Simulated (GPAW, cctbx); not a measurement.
# Ge: what bonding does to one electron reflection, worked out

Ge, Fd-3m (no. 227, origin choice 1), a = 5.6579 Å, b = 5.6579 Å, c = 5.6579 Å, α = 90.00°, β = 90.00°, γ = 90.00°.

```
atom  mult.    x  y  z
 Ge1      8  1/2  0  0
```

The cell is fixed at the measured lattice constants.

A DFT run (GPAW, PBE, 900 eV, 11×11×11 k-points, Fermi–Dirac width 0.01 eV) gives the static X-ray structure factor of 111 as 155.706 e for the conventional cell; superposed free atoms give 154.967 e. **Problem.** Find the Fourier component V of the crystal potential and the two-beam extinction distance at 80 kV in both cases.

## 1. Geometry

The cell volume is Ω = 181.12 Å³ and d(111) = 3.2666 Å, so g = 1/d = 0.3061 Å⁻¹.

## 2. The nuclei

Electrons feel nuclei as well as electrons, so the nuclear charges are summed with the same phases.

Phase sums Σ exp(2πi h·x), turned so that the total is real and positive: Ge +5.657. Then F_Z = 32 × (+5.657) = 181.02 e. The electron term has the same sign for this reflection.

## 3. Mott–Bethe

Poisson's equation, term by term, gives V = (e/4πε₀)(F_Z − F)/(πΩg²), with e/4πε₀ = 14.3996 V Å.

The prefactor is 14.3996 × 3.2666²/(π × 181.12) = 0.27004 V per electron. Free atoms: (181.02 − 154.967) × 0.27004 = 7.035 V. Crystal: (181.02 − 155.706) × 0.27004 = 6.836 V. F changes by +0.48 % and V by -2.8 %: the same 0.74 e is measured against F_Z − F = 26.1 e in place of F = 155.0 e.

## 4. Extinction distance

In the two-beam case ξ = 1/(λU) with U = 2γm₀eV/h², that is ξ = 150.41 V Å²/(γλV).

At 80 kV, λ = 0.04176 Å and γ = 1.1566. Free atoms: ξ = 443 Å. Crystal: ξ = 456 Å. The thickness fringes go as sin²(πt/ξ), so the two patterns slip by a quarter of a period when t|1/ξ₁ − 1/ξ₀| = 1/4, at t ≈ 390 nm. Thermal motion, absorption and many-beam coupling, left out here, change a real pattern.

## 5. Answer

V(111) is 6.84 V against 7.04 V, and ξ is 456 against 443 Å. Limits: static atoms, two beams.

Measured cost of the runs behind these results (Ge), on shared hosts:

| program | run | level | atoms | k-mesh | cutoff | hardware | wall time |
| --- | --- | --- | --- | --- | --- | --- | --- |
| GPAW | SCF and density | PBE | 2 | 11×11×11 | 900 eV | 4 MPI ranks of Arm Neoverse N1 | 16 s |
| cctbx | structure factors | – | – | – | – | 1 thread of Arm Neoverse N1 | 0.45 s |

Each time is that of one step. Some steps read the files of earlier runs, which need not all be listed here.

[Outputs are excerpts: Python notices, other lines and further rows are left out; steps that failed or that the build refused (PBEsol, TPSS) are not shown.]

[Logs are printed without paths, hosts, clocks, repeated set-up lines and the standing remarks that a program may print on its own settings, such as how far it seeks lower states.]
